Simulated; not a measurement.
# A CdBr2/MgI2 heterostructure: alignment and tunnelling, part 3 of 3

Aim: the band alignment of CdBr2/MgI2 and what a thin layer of the second crystal passes. The lead is CdBr2 1T layers and the layer set into it MgI2 1T layers, on a common net of side 4.0 Å (+0.0 % and -3.9 % against typed lattice constants near PBE's). Layer spacings come from each crystal relaxed along the normal on that net, and the joins take the mean spacing. The first steps treat the bulk crystals alone.

PBE+D3(BJ) DFT, plane waves, PAW files (the session's first sound run).

So far, slowest decay in the lead, at its filling level (Å⁻¹): step 6 (transmission through the layer, stack CdBr2 12 / MgI2 3 …) 0.204.

## 7. T(E) of the stack, stack CdBr2 12 / MgI2 6, barrier thickness 13.68 Å

Level of this step: PBE DFT, plane waves, PAW files; ballistic transmission by layer matching, the first crystal as both leads.

System of this step: CdBr2 (12) / MgI2 (6). The cell holds 18 atoms: 8 Br, 4 Cd, 4 I and 2 Mg. Cell: a = 4.000 Å, b = 4.000 Å, c = 38.948 Å, α = 90.0°, β = 90.0°, γ = 120.0°. Regions: 0: CdBr2, 12 atoms (8 Br and 4 Cd); 1: MgI2, 6 atoms (4 I and 2 Mg). The structure's axis is c.

A thicker layer on the same net, with the same lead.

Input file input.yaml:

```yaml
crystal:
  lattice:
    - [4.0, 0.0, 0.0]
    - [-2.0, 3.4641016151, 0.0]
    - [0.0, 0.0, 38.9478101818]
  atoms:
    - { symbol: Br, position: [0.3333333333, 0.6666666667, 0.0] }
    - { symbol: Cd, position: [0.0, 0.0, 0.0404439819] }
    - { symbol: Br, position: [0.6666666667, 0.3333333333, 0.0808879638] }
    - { symbol: Br, position: [0.3333333333, 0.6666666667, 0.1609729585] }
    - { symbol: Cd, position: [0.0, 0.0, 0.2014169404] }
    - { symbol: Br, position: [0.6666666667, 0.3333333333, 0.2418609223] }
    - { symbol: Br, position: [0.3333333333, 0.6666666667, 0.3219459171] }
    - { symbol: Cd, position: [0.0, 0.0, 0.362389899] }
    - { symbol: Br, position: [0.6666666667, 0.3333333333, 0.4028338808] }
    - { symbol: Br, position: [0.3333333333, 0.6666666667, 0.4829188756] }
    - { symbol: Cd, position: [0.0, 0.0, 0.5233628575] }
    - { symbol: Br, position: [0.6666666667, 0.3333333333, 0.5638068394] }
    - { symbol: I, position: [0.3333333333, 0.6666666667, 0.6487121725] }
    - { symbol: Mg, position: [0.0, 0.0, 0.6928763782] }
    - { symbol: I, position: [0.6666666667, 0.3333333333, 0.7370405839] }
    - { symbol: I, position: [0.3333333333, 0.6666666667, 0.8267662555] }
    - { symbol: Mg, position: [0.0, 0.0, 0.8709304612] }
    - { symbol: I, position: [0.6666666667, 0.3333333333, 0.9150946669] }
kpoints:
  mp_grid: { grid: [8, 8, 1] }
scf:
  occupations: { method: fixed }
  max_iter: 120
hamiltonian:
  xc: pbe
output:
  eigenvalues: true
  dos: { projected: true, e_range: [-5, 7], de: 0.05 }
  transmission:
    leads: [[4, 7]]
    kpoints: [[0.0, 0.0], [0.0, 0.1042]]
    e_range: [-1.5, 4.8]
    de: 0.08
  write_potential: true
  write_density: true
  volumetric_format: npy
  elf: true
checkpoint:
  write: b6.run
  compress: false
  write_wavefunctions: false
```

Launch:

```bash
$ dft run input.yaml --threads 4 --pin off --max-ram 8192MiB --backend cpu --events-out ev --progress --plain --runs-dir out
```

Numbers of over 12 decimals in the logs are rounded to 6 here.

The log of the run:

```text
[...]
Crystal: 18 atoms, lattice volume = 539.677 Å³
Basis set: ecut = 420 eV, 10607 PW (Γ)
Bands: 135, of which v1, the nominal top of the filled ones, is band 112 counted from 1 (111 counted from 0)
Symmetry: 12 space group operations
[...]
k-points: 10 of 64
[...]
SCF iter   1: F=—  HF=-89199.079350 eV  |F-HF|=—  |Δ(HF+E_count)|=         —  Δρ=6.90e-4  dr2=1.21e-1  ethr=1.77e-3  ⟨swp⟩=5.6  Hψ=4379  notcnv=0  defer=202
[...]
SCF iter   8: F=-89199.047982 eV  HF=-89199.047982 eV  |F-HF|=2.70e-8  |Δ(HF+E_count)|=   1.57e-7  Δρ=2.86e-6  dr2=4.62e-8  ethr=4.46e-11  ⟨swp⟩=19.0  Hψ=8065  notcnv=0
SCF 1 converged in 8 iterations: F = -89199.047982 eV  dr2 = 4.62e-8
[...]
transmission: 13 of 130 steps passed
transmission: 26 of 130 steps passed
[...]
transmission: 130 of 130 steps passed
SCF converged after 8 iterations
Free energy (F): -89199.047982 eV
[...]
Internal energy: -89199.047982 eV  (E = F + TS)
E sigma→0 (E₀):  -89199.047982 eV
Fermi energy:    5.461127 eV
[...]
--- Band table (eV; the first three rows and the last of 10) ---
  k-point 0: bands = [... 108 lower, 5.4068, 5.4068, 5.4611, 5.4611, 7.2847, 7.6005, 7.9502, 8.2844, ... 19 higher]
  k-point 1: bands = [... 108 lower, 4.9656, 5.0016, 5.3210, 5.3965, 7.8379, 8.0315, 8.2615, 8.4618, ... 19 higher]
  k-point 2: bands = [... 108 lower, 4.6351, 4.8257, 5.0806, 5.1846, 8.3190, 8.4233, 8.5641, 8.6874, ... 19 higher]
  k-point 9: bands = [... 108 lower, 4.2262, 4.3205, 4.4700, 4.5606, 8.4516, 8.5513, 8.6795, 8.8005, ... 19 higher]
--- Transmission ---
  basis      : 121 plane waves across, 65 finite elements along
  points     : 2, as listed
[...]
channels       : 0.000000e0 a spin
[...]
slowest decay  : 0.2020 /Å at (0.0000, 0.0000)
  junction   : crystal 0 to crystal 0, 10.98 to 43.66 Å
    transmission   : 0.000000e0 a spin
[...]
```

Elapsed: 27 s, on 4 threads of Intel Xeon 6975P-C (Granite Rapids), shared host; peak memory 1.9 GiB; 83 s of CPU time.

Numbers from this step:

- free energy: -89199.0480 eV
- Fermi energy: 5.461 eV
- gap on the k-mesh: 1.824 eV
- potential step in the lower lead: 11.7 meV

One spin. The transmission, mean over the listed wavevectors by energy, zero at the highest filled level on the SCF mesh:

```csv
energy (eV),"transmission, mean over the listed wavevectors"
-1.50,0.554
-1.26,0.476
-1.10,0
-0.86,0
-0.62,0
-0.46,0
-0.22,0
0.02,0
0.26,0
0.42,0
0.66,0
0.90,0
1.06,0
1.30,0
1.54,0
1.70,0
1.94,0.00213
2.18,0.00347
2.34,0.00434
2.58,0.00436
2.82,0.00256
2.98,3.7e-4
3.22,0
3.46,0
3.70,0
3.86,0
4.10,0
4.26,0.215
4.34,0
4.50,0
4.66,0.172
4.74,0
```

Projected DOS an atom over height of the atomic layer and energy from the Fermi level. Layers: Cd Br Br Cd Br Br Cd Br Br Cd Br I Mg I I Mg I Br; projections on atoms miss part of the total, and the computed bands can run out at the top of the range; a column is the mean of 2 neighbouring layers, the last of those left over.

Ten even steps from '0' (0.00 states/eV) to '9' (2.83 states/eV), each cell a mean:
```
000000000
000000000
000000000
000000000
000000110
000000110
010100000
331330000
000000000
000000000
000000000
000000000
000000000
000002222
001006446
559557227
225225225
336335115
123213223
113113333
222221001
111110000
```
Columns: height of the atomic layer (Å) from 2.36 to 37.3 (not evenly spaced); rows upwards: energy from the Fermi level (eV) from -4.97 to 6.92.

Electrostatic potential energy in the ca plane at fractional y = 0.000, with atoms of Cd and Mg within 0.2 Å of it. With pseudopotentials it is smooth inside the atoms' cores, unlike the true potential.

Ten even steps from '0' (-22 eV) to '9' (11 eV), each cell a mean:
```
87200026899999999974000158999999999851000379
98521257999999999986312478999999999874113689
98876688999999999998766789999999999987667899
88988898889999999889888988899999998889888988
88999998888999998889999988889999988889999988
88999998889999998889999988889999988889999988
98888888999999999998888889999999999988888899
98753468999999999987534689999999999986435789
97410037899999999985100268999999999862001589
86200015899999999973000148999999999841000379
```
Columns run along c (16.0 Å, from fractional 0.00 to 0.41 of the cell; values clipped at the 3rd and 97th percentile), rows up along a (4.0 Å). Atoms in or near the plane, at fractional coordinates: Cd at (0.04, 0.00), Cd at (0.20, 0.00), Cd at (0.36, 0.00).

Valence density in the ca plane at fractional y = 0.000, with atoms of Cd and Mg within 0.2 Å of it. It is the smooth field of the valence electrons, not physical close to the nuclei.

Ten steps, logarithmic in the rise over the least value, from '0' (0 e/Å³) to '9' (23 e/Å³), each cell a mean:
```
01489852000000000013798630000000000026897410
01246531000000000002455310000000000013554210
11112111100000000011121111000000000111121110
11100011111000001111000011110000011110000111
11100011111000011111000011110000011110000111
11100011111000001111000011110000011110000111
11111111110000001111111111100000001111111111
01133311000000000001233210000000000012332100
01368741000000000013677520000000000025776310
01589962000000000014799731000000000137998410
```
Columns run along c (16.0 Å, from fractional 0.00 to 0.41 of the cell), rows up along a (4.0 Å). Atoms in or near the plane, at fractional coordinates: Cd at (0.04, 0.00), Cd at (0.20, 0.00), Cd at (0.36, 0.00).

ELF in the ca plane at fractional y = 0.000, with atoms of Cd and Mg within 0.2 Å of it. It is the smooth field of the valence electrons, not physical close to the nuclei.

Ten even steps from '0' (0.00) to '9' (0.84), each cell a mean:
```
00013688521000000000110344301100000000011024
01111354311110000123342022013332100001234202
35532111124543000367776300267776410035777631
68875211257885101688888521478888620158888852
79987301378986202788888521488888720168888852
78986211368986201688888521488888720168888862
57763111136764101578887411478887510147888751
23321233212321000235564100036654200013556410
00012566421000000001220144202210000000122114
00013699631000000000000333400000000000000033
```
Columns run along c (16.0 Å, from fractional 0.47 to 0.88 of the cell), rows up along a (4.0 Å). Atoms in or near the plane, at fractional coordinates: Cd at (0.52, 0.00), Mg at (0.69, 0.00), Mg at (0.87, 0.00).

At the listed wavevectors the lead's channels close after -1.18 eV and open again at +1.78 eV (grid energies). At +1.98 eV, 0.2 eV over the upper of these grid energies, the mean transmission is 0.0024, and at -1.38 eV it is 0.36. In the worse lead the potential repeats within 12 meV, which the program lets pass.

## 8. Band offsets

This step: Band offsets by the line-up of averaged potentials, PBE DFT, plane waves, PAW files.

The middles of both crystals in the thickest stack are taken as bulk-like. The averaged potential there ties each bulk run's band edges to one scale.

Input file align.yaml:

```yaml
offset:
  left: { bulk: { run: CdBr2.run }, window: [6.855, 15.277], period: 6.2695 }
  right: { bulk: { run: MgI2.run }, window: [26.906, 33.841], period: 6.9348 }
  interface: { run: b6.run, axis: 3 }
```

Launch:

```bash
$ dft align-bands align.yaml -- --threads 4 --pin off
```

The log of the run:

```text
valence offset +1.128 eV, conduction offset +1.712 eV (right less left)
  left: levels by pbe on the potential of pbe; from 6.86 to 15.28 Å its average varies by 0.0002 eV and climbs by -0.0000; the bulk's density to 0.00 %
  right: levels by pbe on the potential of pbe; from 26.91 to 33.84 Å its average varies by 0.0039 eV and climbs by -0.0007; the bulk's density to 0.00 %
  line-up +1.6291 eV
```

Wall time 0.08 s (4 threads).

Numbers from this step:

* valence-band offset: 1.128 eV
* conduction-band offset: 1.712 eV
* line-up of the mean potentials: 1.629 eV
* climb of the potential across the left window: -3.49e-6 eV
* climb of the potential across the right window: -6.60e-4 eV

The valence offset is +1.13 eV. Inside the windows the averaged potential varies by 0.0039 eV at most, within the program's limit of 0.03 eV. By hand: the valence edge lies +0.602 eV from the mean potential in the first crystal and +0.101 eV in the second, and the means differ by +1.629 eV across the join, so the offset is (+0.101) − (+0.602) + (+1.629) = +1.128 eV.

## 9. The alignment as a diagram

This step: Band alignment, PBE DFT, plane waves, PAW files.

No new run: the edges on one scale.

Band alignment, in eV, zero at the valence edge of the left side:

```
             conduction bottom  valence top
CdBr2 (PBE)               2.81         0.00
 MgI2 (PBE)               4.52         1.13
```

## 10. The same cell, other settings

This step: PBE DFT, plane waves, PAW files; ballistic transmission by layer matching, the first crystal as both leads; changed: basis.ecutwfc = "25.7 Ry".

System of this step: CdBr2 (12) / MgI2 (3). The cell holds 15 atoms: 8 Br, 4 Cd, 2 I and 1 Mg. Cell: a = 4.000 Å, b = 4.000 Å, c = 32.013 Å, α = 90.0°, β = 90.0°, γ = 120.0°. Regions: 0: CdBr2, 12 atoms (8 Br and 4 Cd); 1: MgI2, 3 atoms (2 I and 1 Mg). The structure's axis is c.

This run repeats an earlier one, its twin (the barrier run, CdBr2 12 / MgI2 3), with one setting changed (basis.ecutwfc; files written aside). It is meant to test whether the cutoff is converged. Where the input is shown as a difference, that is against the step before, not the twin.

Input file input.yaml:

```yaml
crystal:
  lattice:
    - [4.0, 0.0, 0.0]
    - [-2.0, 3.4641016151, 0.0]
    - [0.0, 0.0, 32.0129935573]
  atoms:
    - { symbol: Br, position: [0.3333333333, 0.6666666667, 0.0] }
    - { symbol: Cd, position: [0.0, 0.0, 0.0492051619] }
    - { symbol: Br, position: [0.6666666667, 0.3333333333, 0.0984103237] }
    - { symbol: Br, position: [0.3333333333, 0.6666666667, 0.1958437352] }
    - { symbol: Cd, position: [0.0, 0.0, 0.2450488971] }
    - { symbol: Br, position: [0.6666666667, 0.3333333333, 0.2942540589] }
    - { symbol: Br, position: [0.3333333333, 0.6666666667, 0.3916874704] }
    - { symbol: Cd, position: [0.0, 0.0, 0.4408926323] }
    - { symbol: Br, position: [0.6666666667, 0.3333333333, 0.4900977941] }
    - { symbol: Br, position: [0.3333333333, 0.6666666667, 0.5875312056] }
    - { symbol: Cd, position: [0.0, 0.0, 0.6367363675] }
    - { symbol: Br, position: [0.6666666667, 0.3333333333, 0.6859415293] }
    - { symbol: I, position: [0.3333333333, 0.6666666667, 0.7892394853] }
    - { symbol: Mg, position: [0.0, 0.0, 0.8429707647] }
    - { symbol: I, position: [0.6666666667, 0.3333333333, 0.896702044] }
kpoints:
  mp_grid: { grid: [8, 8, 1] }
scf:
  occupations: { method: fixed }
  max_iter: 120
hamiltonian:
  xc: pbe
output:
  eigenvalues: true
  transmission:
    leads: [[4, 7]]
    kpoints: [[0.0, 0.0], [0.0, 0.1042]]
    e_range: [-1.5, 4.8]
    de: 0.08
  write_potential: true
  write_density: true
  volumetric_format: npy
basis:
  ecutwfc: "25.7 Ry"
```

Launch:

```bash
$ dft run input.yaml --threads 4 --pin off --max-ram 8192MiB --backend cpu --events-out ev --progress --plain --runs-dir out
```

The log of the run:

```text
Warning: basis.ecutwfc = 349.666313 eV is below the records' recommended 420 eV, and the density's cutoff is lower with it unless basis.ecutrho_ratio is high enough to keep the records' density cutoff: compare with a run at a higher cutoff
[...]
Crystal: 15 atoms, lattice volume = 443.585 Å³
Basis set: ecut = 349.666313 eV, 6481 PW (Γ)
Bands: 108, of which v1, the nominal top of the filled ones, is band 90 counted from 1 (89 counted from 0)
Symmetry: 12 space group operations
[...]
k-points: 10 of 64
[...]
SCF iter   1: F=—  HF=-72246.358067 eV  |F-HF|=—  |Δ(HF+E_count)|=         —  Δρ=7.15e-4  dr2=6.43e-2  ethr=1.77e-3  ⟨swp⟩=5.8  Hψ=3510  notcnv=0  defer=157
[...]
SCF iter   8: F=-72246.338699 eV  HF=-72246.338698 eV  |F-HF|=2.81e-8  |Δ(HF+E_count)|=   7.75e-8  Δρ=2.56e-6  dr2=3.58e-8  ethr=5.56e-11  ⟨swp⟩=19.0  Hψ=6378  notcnv=0
SCF 1 converged in 8 iterations: F = -72246.338699 eV  dr2 = 3.58e-8
[...]
transmission: 12 of 108 steps passed
transmission: 22 of 108 steps passed
[...]
transmission: 108 of 108 steps passed
SCF converged after 8 iterations
Free energy (F): -72246.338699 eV
[...]
Internal energy: -72246.338699 eV  (E = F + TS)
E sigma→0 (E₀):  -72246.338699 eV
Fermi energy:    5.361378 eV
[...]
--- Band table (eV; the first three rows and the last of 10) ---
  k-point 0: bands = [... 86 lower, 5.1024, 5.1024, 5.3614, 5.3614, 7.1946, 7.5616, 7.8427, 8.2271, ... 14 higher]
  k-point 1: bands = [... 86 lower, 4.6411, 4.7801, 4.9023, 5.2868, 7.7571, 7.9722, 8.1731, 8.3932, ... 14 higher]
  k-point 2: bands = [... 86 lower, 4.2397, 4.5330, 4.6033, 5.0624, 8.2456, 8.3446, 8.4935, 8.6113, ... 14 higher]
  k-point 9: bands = [... 86 lower, 4.0329, 4.1055, 4.2921, 4.4073, 8.3725, 8.4867, 8.5957, 8.7296, ... 14 higher]
--- Transmission ---
  basis      : 97 plane waves across, 54 finite elements along
  points     : 2, as listed
[...]
channels       : 0.000000e0 a spin
[...]
slowest decay  : 0.2038 /Å at (0.0000, 0.0000)
  junction   : crystal 0 to crystal 0, 10.98 to 36.72 Å
    transmission   : 0.000000e0 a spin
[...]
```

Elapsed: 13 s, on 4 threads; peak memory 1.1 GiB.

This number moved little. The mean transmission between -1.50 and +4.74 eV is 0.0439 against 0.0439 in the twin: no change within 1 %, at 0.71 times the CPU time.

Side by side:

```
              quantity   this run  sound run  difference
      free energy (eV)  -72246.34  -72246.37      0.0303
     Fermi energy (eV)     5.3614     5.3611      3.3e-4
gap on the k-mesh (eV)     1.8332     1.8323      8.9e-4
```

## 11. Results

```
valence-band offset (barrier less lead)    : 1.13 eV
conduction-band offset (barrier less lead) : 1.71 eV
```

**Reading.** On joins as laid the valence offset is +1.13 eV and the conduction offset +1.71 eV. The gaps are staggered (type II): the layer blocks electrons and collects holes. The offsets join the lowest edges, whatever their valley, so carriers of one wavevector can meet a higher barrier. A semilocal functional narrows gaps, and that error enters the offsets. The transmission is the mean over the listed wavevectors alone, without spin-orbit coupling.

[Logs are printed without paths, hosts, clocks, repeated set-up lines and the standing remarks that a program may print on its own settings, such as how far it seeks lower states.]

[Hosts, paths, dates, database ids (printed as entryN), source tags and the programs' standing remarks are cut or masked in the printed files.]
